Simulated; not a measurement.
# Changed inputs in constrained RPA: CsRuCl3 (cubic perovskite) (Pm-3m)

Wanted: the sensitivity and cost of U and J for CsRuCl3 (cubic perovskite) (Pm-3m).

Program: an electronic-structure code. Level of theory: constrained RPA on PBE, plane waves, PAW. Results are calculated unless marked as measured.

The structure was built from a prototype and need not be the compound's stable phase.

### Step 1. Set-up

The structure is cubic, space group Pm-3m (No. 221). Conventional cell: a = 4.978 Å, b = 4.978 Å, c = 4.978 Å, α = 90.00°, β = 90.00°, γ = 90.00°. Nearest to Cs lie 12 Cl at 3.52 Å. Ru has 6 Cl at 2.49 Å nearest. Nearest to Cl lie 2 Ru at 2.49 Å and 4 Cs at 3.52 Å. Farther neighbours and most contacts between anions are not listed.

The structure was relaxed with PBE. The structure type comes from a generator and need not be one that this composition takes. The structure was generated from a model, not taken from a measurement. The runs that relaxed it are not among those shown. The program's search for lower electronic states was switched off, so nothing shows that the state found is the lowest. Spin-orbit coupling is left out unless a step names it. The default PAW set here is soft_2. Its files were made with PBE.

### Step 2. Base: Ru d, bands v3 to c2, 4×4×4 mesh, medium accuracy

Constrained RPA screens the interaction with every transition except those inside the target bands, which a later many-body model would treat itself.

input.yaml reads:

```yaml
crystal:
  lattice:
    - [-4.97849364, 0.0, 0.0]
    - [0.0, -4.97849364, 0.0]
    - [0.0, 0.0, 4.97849364]
  atoms:
    - { symbol: Cs, position: [0.0, 0.0, 0.0] }
    - { symbol: Ru, position: [0.5, 0.5, 0.5] }
    - { symbol: Cl, position: [0.5, 0.5, 0.0] }
    - { symbol: Cl, position: [0.5, 0.0, 0.5] }
    - { symbol: Cl, position: [0.0, 0.5, 0.5] }
kpoints:
  mp_grid: { grid: [6, 6, 6] }
hamiltonian:
  xc: pbe
scf:
  occupations: { method: gaussian, width: 0.08 }
  n_extra_bands: 19
  max_iter: 150
  lower_state_search: "off"
output:
  crpa:
    kmesh: [4, 4, 4]
    target_bands: [v3, c2]
    projections: [{ species: Ru, l: d, shell: 4 }]
  local_orbitals:
    kmesh: [8, 8, 8]
    orbitals: [{ species: Ru, l: d, shell: 4 }]
    window: { bands: [v3, c2] }
    seedname: lo
```

On the command line:

```console
dft run input.yaml --threads 4 --pin off --max-ram 9216MiB --backend cpu --events-out ev --progress --plain --runs-dir out
```

Numbers of over 12 decimals in the logs are rounded to 6 here.

Output:

```text
scf.n_extra_bands = 19 over 23 filled bands (N_el = 46.0): the run solves 42 bands
Engine: dft, x86_64-unknown-linux-gnu
Pseudopotentials: kind: paw
Pseudopotential: Cs, paw, valence charge 9, recommended cutoff 420 eV (normal), Cs.paw
Pseudopotential: Ru, paw, valence charge 16, recommended cutoff 420 eV (normal), Ru.paw
Pseudopotential: Cl, paw, valence charge 7, recommended cutoff 420 eV (normal), Cl.paw
Functional definition: PBE
  parameter kappa = 0.804
  parameter beta = 0.066725
  exchange = pbe_x(kappa = kappa, mu = beta*pi^2/3)
  correlation = pbe_c(beta = beta)
Crystal: 5 atoms, lattice volume = 123.394 Å³
Basis set: ecut = 420 eV, 2469 PW (Γ)
Bands: 42, of which v1, the nominal top of the filled ones, is band 23 counted from 1 (22 counted from 0)
Symmetry: 48 space group operations
Space group: Pm-3m (ITA 221), of the structure as read, at distance tolerance 5.0e-5 Å
k-points: 20 of 216
Non-local potential: Cs, projectors of the file, l = 0: 3, l = 1: 2, l = 2: 2, l = 3: 2
Non-local potential: Ru, projectors of the file, l = 0: 3, l = 1: 2, l = 2: 2, l = 3: 1
Non-local potential: Cl, projectors of the file, l = 0: 2, l = 1: 2, l = 2: 2
PAW form: soft (Blöchl's): semilocal exchange-correlation on the pseudo side does not see the compensation charge
PAW one-centre angular grid: Cs, 194 points (default); XC on 64 Gauss nodes
PAW one-centre angular grid: Ru, 590 points (default); XC on 64 Gauss nodes
PAW one-centre angular grid: Cl, 110 points (default); XC on 64 Gauss nodes
Initial density: superposition of atomic densities (neutral atoms: chi_scale 0, normalization atom), corrected by the library's trained network
Initial wavefunctions: pseudopotential atomic-orbital guess
Functional: x = pbe(κ = 0.804, μ = 0.219515), c = pbe(β = 0.066725)
SCF iter   1: F=—  HF=-14792.032633 eV  |F-HF|=—  |Δ(HF+E_count)|=         —  Δρ=2.80e-3  dr2=2.80e-3  ethr=1.77e-3  ⟨swp⟩=6.0  Hψ=3807  notcnv=0  defer=149
preconditioner: auto → LDOS  [metal: Δε(μ)=0.055 eV  Ē_g=14.608 eV  σ=0.080 eV  W_gap=0.37  n_scr=26 (ndim 8)  ℏωp=20.6 eV  f_vac=0.019  D(μ)=6.20/eV (n_scr^D=56)  β→1.0]
SCF iter   2: F=—  HF=-14792.034711 eV  |F-HF|=—  |Δ(HF+E_count)|=   2.08e-3  Δρ=6.41e-4  dr2=3.27e-4  ethr=6.08e-6  ⟨swp⟩=2.2  Hψ=1463  notcnv=0  defer=184
SCF iter   3: F=—  HF=-14792.034591 eV  |F-HF|=—  |Δ(HF+E_count)|=   1.20e-4  Δρ=1.52e-4  dr2=3.09e-5  ethr=7.10e-7  ⟨swp⟩=2.0  Hψ=1073  notcnv=0  defer=184
SCF iter   4: F=—  HF=-14792.034589 eV  |F-HF|=—  |Δ(HF+E_count)|=   2.07e-6  Δρ=5.62e-5  dr2=8.25e-6  ethr=6.73e-8  ⟨swp⟩=2.1  Hψ=1013  notcnv=0  defer=184
SCF iter   5: F=—  HF=-14792.034588 eV  |F-HF|=—  |Δ(HF+E_count)|=   1.04e-6  Δρ=3.71e-5  dr2=2.63e-6  ethr=1.79e-8  ⟨swp⟩=1.1  Hψ=618  notcnv=0  defer=184
SCF iter   6: F=—  HF=-14792.034587 eV  |F-HF|=—  |Δ(HF+E_count)|=   5.02e-7  Δρ=9.59e-6  dr2=1.74e-7  ethr=5.71e-9  ⟨swp⟩=1.9  Hψ=692  notcnv=0  defer=184
SCF iter   7: F=-14792.034587 eV  HF=-14792.034587 eV  |F-HF|=1.90e-9  |Δ(HF+E_count)|=   2.22e-9  Δρ=2.28e-6  dr2=6.26e-9  ethr=2.17e-10  ⟨swp⟩=11.0  Hψ=3767  notcnv=0
SCF 1 converged in 7 iterations: F = -14792.034587 eV  dr2 = 6.26e-9
[...]
NSCF: frozen V_eff on 38 k-points
NSCF: frozen V_eff on 10 k-points
[...]
cRPA screening: q 1/64
cRPA screening: q 2/64
cRPA screening: q 8/64 (q-point 3)
cRPA screening: q 11/64 (q-point 6)
cRPA screening: q 23/64 (q-point 7)
cRPA screening: q 35/64 (q-point 11)
cRPA screening: q 38/64 (q-point 22)
cRPA screening: q 46/64 (q-point 23)
cRPA screening: q 58/64 (q-point 27)
cRPA screening: q 64/64 (q-point 43)
SCF converged after 7 iterations
Free energy (F): -14792.034587 eV
Harris-Foulkes:  -14792.034587 eV  (|F-HF|=1.90e-9)
Internal energy: -14792.014724 eV  (E = F + TS)
E sigma→0 (E₀):  -14792.024656 eV
Entropy (-TS):   -0.019863 eV (-3.973 meV/atom)
Fermi energy:    7.110496 eV
--- Per-component energies (eV) ---
  E_band       = -323.190906
  E_kinetic    = 1141.293791
  E_local      = -3488.981447  (includes V_loc(G=0)·N_el)
  E_nonlocal   = 464.064932
  E_hartree    = 1262.883446
  E_xc         = -684.653623
  E_vxc        = -729.673143  (∫ρ·V_xc dr)
  E_paw        = -10507.292100  (= ΣΔE_a)
  E_vpaw       = -235.657637  (= ΣTr[D̂ρ^β])
  E_aug_tail   = 0.000094  (compensation charges beyond the density's cutoff)
  E_ewald      = -2979.329817
  E_smearing   = -0.019863  (= −TS)
  E_closure    = 0.000000  (closes the sum)
  Σ components = -14792.034587   (vs F -14792.034587, Δ=0.00e0)
--- Band table (eV; the first three rows and the last of 20) ---
  k-point 0: bands = [... 19 lower, 4.6047, 5.8104, 5.8104, 5.8104, 6.5321, 6.5321, 10.6022, 11.3935, ... 15 higher]
  k-point 1: bands = [... 19 lower, 4.4668, 5.8172, 6.1597, 6.1597, 6.5334, 7.0899, 11.0989, 11.6911, ... 15 higher]
  k-point 2: bands = [... 19 lower, 4.3041, 5.8310, 6.5358, 6.7033, 6.7033, 7.7061, 12.3926, 12.4631, ... 15 higher]
  k-point 19: bands = [... 19 lower, 4.8616, 7.3632, 7.3632, 7.3632, 10.1802, 10.1802, 11.9880, 11.9880, ... 15 higher]
--- cRPA (band scheme, projected local orbitals): target bands 21..25 (1-based), 5 Wannier function(s), 4×4×4 mesh, 50 bands' worth read of 55 solved, ecut_chi 136.0 eV, v(q+G=0) probe_charge, pair densities all_electron ---
  bands read: the sum over 50 bands ends inside a degenerate multiplet in 10 slots, whose members it reads at an even weight; the widest, k=42: bands 49 to 51 (counted from 1) at 2/3 each
  χ-basis size per q: N_G = 428..466
  window electrons = 6.0000, filled by tetrahedron_uncorrected; constrained ε̄⁻¹(q = 0, 0) head = 0.281744; min gauge Gram eig = 0.5784
  Kanamori averages over each shell's own Wannier functions (sites counted from 0, functions from 1):
    Site 1, 4D, 5 of 5 d orbitals (Wannier functions 1, 2, 3, 4, 5; wannier90's mr 1, 2, 3, 4, 5):
      screened: U = 3.4636 eV, U' = 2.8077 eV, J = 0.3105 eV
      screened d-shell averages: U_bar = F0 = 2.9389 eV, J_bar = 0.4416 eV
      screened, to within: U = 5.5e-3 eV, U' = 5.5e-3 eV, J = 4.7e-4 eV
      screened d-shell averages, to within: U_bar = 4.7e-3 eV, J_bar = 6.6e-4 eV
      bare: V = 12.3677 eV, V' = 11.4571 eV, J = 0.4211 eV
      bare d-shell averages: V_bar = F0 = 11.6393 eV, J_bar = 0.6032 eV
  Hermiticity witness max|P − P†| over intra, direct and exchange elements: 7.11e-15 eV (screened), 5.33e-15 eV (bare)
  Reality witness max|Im| over intra, direct and exchange elements: 4.29e-17 eV (screened), 2.37e-17 eV (bare)
```

Elapsed: 3.3 min, on 4 threads of Intel Xeon Platinum 8259CL at 2.50GHz (Skylake/Cascade Lake), shared host; peak memory 0.91 GiB; 12 min of CPU time.

Numbers from this step:

| Item | Value |
| --- | --- |
| U | 3.464 eV |
| U prime (inter-orbital) | 2.808 eV |
| J | 0.3105 eV |
| bare V | 12.37 eV |
| bare J | 0.4211 eV |
| stated bound on U | 0.005434 eV |
| U over bare V | 0.2801 |
| electrons in the window | 6.000 |
| head of the constrained inverse dielectric matrix | 0.2817 |
| least eigenvalue of the projection's overlap | 0.5784 |
| target functions | 5 |
| bands in the sums | 50 |
| r.m.s. miss of the model bands | 8.41e-4 eV |
| width of the target bands | 4.370 eV |
| weight of the projected orbitals in the window | 0.7775 |

On the Ru d shell, screening brings the on-site interaction from 12.4 eV down to U = 3.46 eV.

### Step 3. Changed: 2×2×2 mesh

input.yaml: that of step 2 with these lines changed.

```diff
@@ -22,9 +22,4 @@
   crpa:
-    kmesh: [4, 4, 4]
+    kmesh: [2, 2, 2]
     target_bands: [v3, c2]
     projections: [{ species: Ru, l: d, shell: 4 }]
-  local_orbitals:
-    kmesh: [8, 8, 8]
-    orbitals: [{ species: Ru, l: d, shell: 4 }]
-    window: { bands: [v3, c2] }
-    seedname: lo
```

Output:

```text
[...]
Crystal: 5 atoms, lattice volume = 123.394 Å³
Basis set: ecut = 420 eV, 2469 PW (Γ)
Bands: 42, of which v1, the nominal top of the filled ones, is band 23 counted from 1 (22 counted from 0)
Symmetry: 48 space group operations
[...]
k-points: 20 of 216
[...]
SCF iter   1: F=—  HF=-14792.032633 eV  |F-HF|=—  |Δ(HF+E_count)|=         —  Δρ=2.80e-3  dr2=2.80e-3  ethr=1.77e-3  ⟨swp⟩=6.0  Hψ=3807  notcnv=0  defer=149
[...]
SCF iter   7: F=-14792.034587 eV  HF=-14792.034587 eV  |F-HF|=1.90e-9  |Δ(HF+E_count)|=   2.22e-9  Δρ=2.28e-6  dr2=6.26e-9  ethr=2.17e-10  ⟨swp⟩=11.0  Hψ=3767  notcnv=0
SCF 1 converged in 7 iterations: F = -14792.034587 eV  dr2 = 6.26e-9
[...]
NSCF: frozen V_eff on 4 k-points
[...]
cRPA screening: q 1/8
cRPA screening: q 2/8
cRPA screening: q 5/8 (q-point 4)
cRPA screening: q 8/8
SCF converged after 7 iterations
Free energy (F): -14792.034587 eV
[...]
Internal energy: -14792.014724 eV  (E = F + TS)
E sigma→0 (E₀):  -14792.024656 eV
Entropy (-TS):   -0.019863 eV (-3.973 meV/atom)
Fermi energy:    7.110496 eV
[...]
--- Band table (eV; the first three rows and the last of 20) ---
  k-point 0: bands = [... 19 lower, 4.6047, 5.8104, 5.8104, 5.8104, 6.5321, 6.5321, 10.6022, 11.3935, ... 15 higher]
  k-point 1: bands = [... 19 lower, 4.4668, 5.8172, 6.1597, 6.1597, 6.5334, 7.0899, 11.0989, 11.6911, ... 15 higher]
  k-point 2: bands = [... 19 lower, 4.3041, 5.8310, 6.5358, 6.7033, 6.7033, 7.7061, 12.3926, 12.4631, ... 15 higher]
  k-point 19: bands = [... 19 lower, 4.8616, 7.3632, 7.3632, 7.3632, 10.1802, 10.1802, 11.9880, 11.9880, ... 15 higher]
[...]
χ-basis size per q: N_G = 428..466
[...]
screened: U = 3.8816 eV, U' = 3.1835 eV, J = 0.3322 eV
      screened d-shell averages: U_bar = F0 = 3.3231 eV, J_bar = 0.4718 eV
      screened, to within: U = 1.5e-2 eV, U' = 1.5e-2 eV, J = 7.0e-4 eV
      screened d-shell averages, to within: U_bar = 1.4e-2 eV, J_bar = 1.0e-3 eV
      bare: V = 13.0450 eV, V' = 12.0947 eV, J = 0.4473 eV
      bare d-shell averages: V_bar = F0 = 12.2847 eV, J_bar = 0.6373 eV
[...]
```

Elapsed: 18 s, on 4 threads; peak memory 0.75 GiB; 62 s of CPU time.

Numbers from this step:

```yaml
u: 3.882 eV
u_prime_inter_orbital: 3.183 eV
j: 0.3322 eV
bare_v: 13.04 eV
bare_j: 0.4473 eV
stated_bound_on_u: 0.01426 eV
u_over_bare_v: 0.2976
electrons_in_the_window: 6.000
head_of_the_constrained_inverse_dielectric_matrix: 0.2545
least_eigenvalue_of_the_projection_s_overlap: 0.5840
target_functions: 5
bands_in_the_sums: 50
width_of_the_target_bands: 4.370 eV
weight_of_the_projected_orbitals_in_the_window: 0.7775
```

On the Ru d shell, screening brings the on-site interaction from 13.0 eV down to U = 3.88 eV.

### Step 4. Changed: sums over states

input.yaml: that of step 3 with these lines changed.

```diff
@@ -22,4 +22,7 @@
   crpa:
-    kmesh: [2, 2, 2]
+    kmesh: [4, 4, 4]
     target_bands: [v3, c2]
     projections: [{ species: Ru, l: d, shell: 4 }]
+    accuracy: sum_over_states
+    n_empty_bands: 23
+    ecut_chi: 70
```

Output:

```text
[...]
Crystal: 5 atoms, lattice volume = 123.394 Å³
Basis set: ecut = 420 eV, 2469 PW (Γ)
Bands: 42, of which v1, the nominal top of the filled ones, is band 23 counted from 1 (22 counted from 0)
Symmetry: 48 space group operations
[...]
k-points: 20 of 216
[...]
χ-basis size per q: N_G = 152..174
[...]
U and J over all bands: no bound (output.crpa.accuracy: sum_over_states); those below are of the sums over the bands read on the sphere of ecut_chi, with what the atoms add
[...]
screened: U = 3.7447 eV, U' = 3.0172 eV, J = 0.3414 eV
      screened d-shell averages: U_bar = F0 = 3.1627 eV, J_bar = 0.4869 eV
      bare: V = 12.3677 eV, V' = 11.4571 eV, J = 0.4211 eV
      bare d-shell averages: V_bar = F0 = 11.6393 eV, J_bar = 0.6032 eV
[...]
[key lines of the parts left out:]
SCF converged after 7 iterations
Free energy (F): -14792.034587 eV
Fermi energy:    7.110496 eV
```

Elapsed: 11 s, on 4 threads; peak memory 0.71 GiB; 39 s of CPU time.

This variant gives U = 3.74 eV against 3.46 eV. It is a finite sum over empty states with no bound on its error and stays out of the table below.

### Step 5. Changed: accuracy low

input.yaml: that of step 4 with these lines changed.

```diff
@@ -25,4 +25,2 @@
     projections: [{ species: Ru, l: d, shell: 4 }]
-    accuracy: sum_over_states
-    n_empty_bands: 23
-    ecut_chi: 70
+    accuracy: low
```

Output:

```text
[...]
Crystal: 5 atoms, lattice volume = 123.394 Å³
Basis set: ecut = 420 eV, 2469 PW (Γ)
Bands: 42, of which v1, the nominal top of the filled ones, is band 23 counted from 1 (22 counted from 0)
Symmetry: 48 space group operations
[...]
k-points: 20 of 216
[...]
χ-basis size per q: N_G = 428..466
[...]
screened: U = 3.4437 eV, U' = 2.7912 eV, J = 0.3088 eV
      screened d-shell averages: U_bar = F0 = 2.9217 eV, J_bar = 0.4393 eV
      screened, to within: U = 1.1e-1 eV, U' = 1.1e-1 eV, J = 6.4e-3 eV
      screened d-shell averages, to within: U_bar = 9.8e-2 eV, J_bar = 9.2e-3 eV
      bare: V = 12.3677 eV, V' = 11.4571 eV, J = 0.4211 eV
      bare d-shell averages: V_bar = F0 = 11.6393 eV, J_bar = 0.6032 eV
[...]
[key lines of the parts left out:]
SCF converged after 7 iterations
Free energy (F): -14792.034587 eV
Fermi energy:    7.110496 eV
```

Wall time 67 s (4 threads); peak memory 0.85 GiB; 4 min of CPU time.

This step gave:

```
U                                                 : 3.444 eV
U prime (inter-orbital)                           : 2.791 eV
J                                                 : 0.3088 eV
bare V                                            : 12.37 eV
bare J                                            : 0.4211 eV
stated bound on U                                 : 0.1083 eV
U over bare V                                     : 0.2784
electrons in the window                           : 6.000
head of the constrained inverse dielectric matrix : 0.2817
least eigenvalue of the projection's overlap      : 0.5784
target functions                                  : 5
bands in the sums                                 : 50
width of the target bands                         : 4.370 eV
weight of the projected orbitals in the window    : 0.7775
```

On the Ru d shell, screening brings the on-site interaction from 12.4 eV down to U = 3.44 eV.

### Step 6. Changed: orbitals of another atom

input.yaml: that of step 5 with these lines changed.

```diff
@@ -24,3 +24,2 @@
     target_bands: [v3, c2]
-    projections: [{ species: Ru, l: d, shell: 4 }]
-    accuracy: low
+    projections: [{ species: Cl, l: p }]
```

Output:

```text
Error: invalid value for `output.crpa.projections`: 9 orbital(s) selected but the target window spans 5 band(s); name one orbital per band of it
```

Run time: 0.11 s. Hardware: 4 threads; peak memory 0.11 GiB.

The program refused the input before any cycle.

The program's message: “Error: invalid value for `output.crpa.projections`: 9 orbital(s) selected but the target window spans 5 band(s); name one orbital per band of it”

The fault put into this input: trial orbitals that do not match the target bands.

(Part 1 of 2 ends here.)

[Paths, hosts, dates, memory and timing lines, banners, echoed tables and standing remarks are left out of the program output.]

[Logs are printed without paths, hosts, clocks, repeated set-up lines and the standing remarks that a program may print on its own settings, such as how far it seeks lower states.]

[Runs of the session that timed out or met a known fault of the program may be left out.]

[Hosts, paths, dates, database ids (printed as entryN), source tags and the programs' standing remarks are cut or masked in the printed files.]
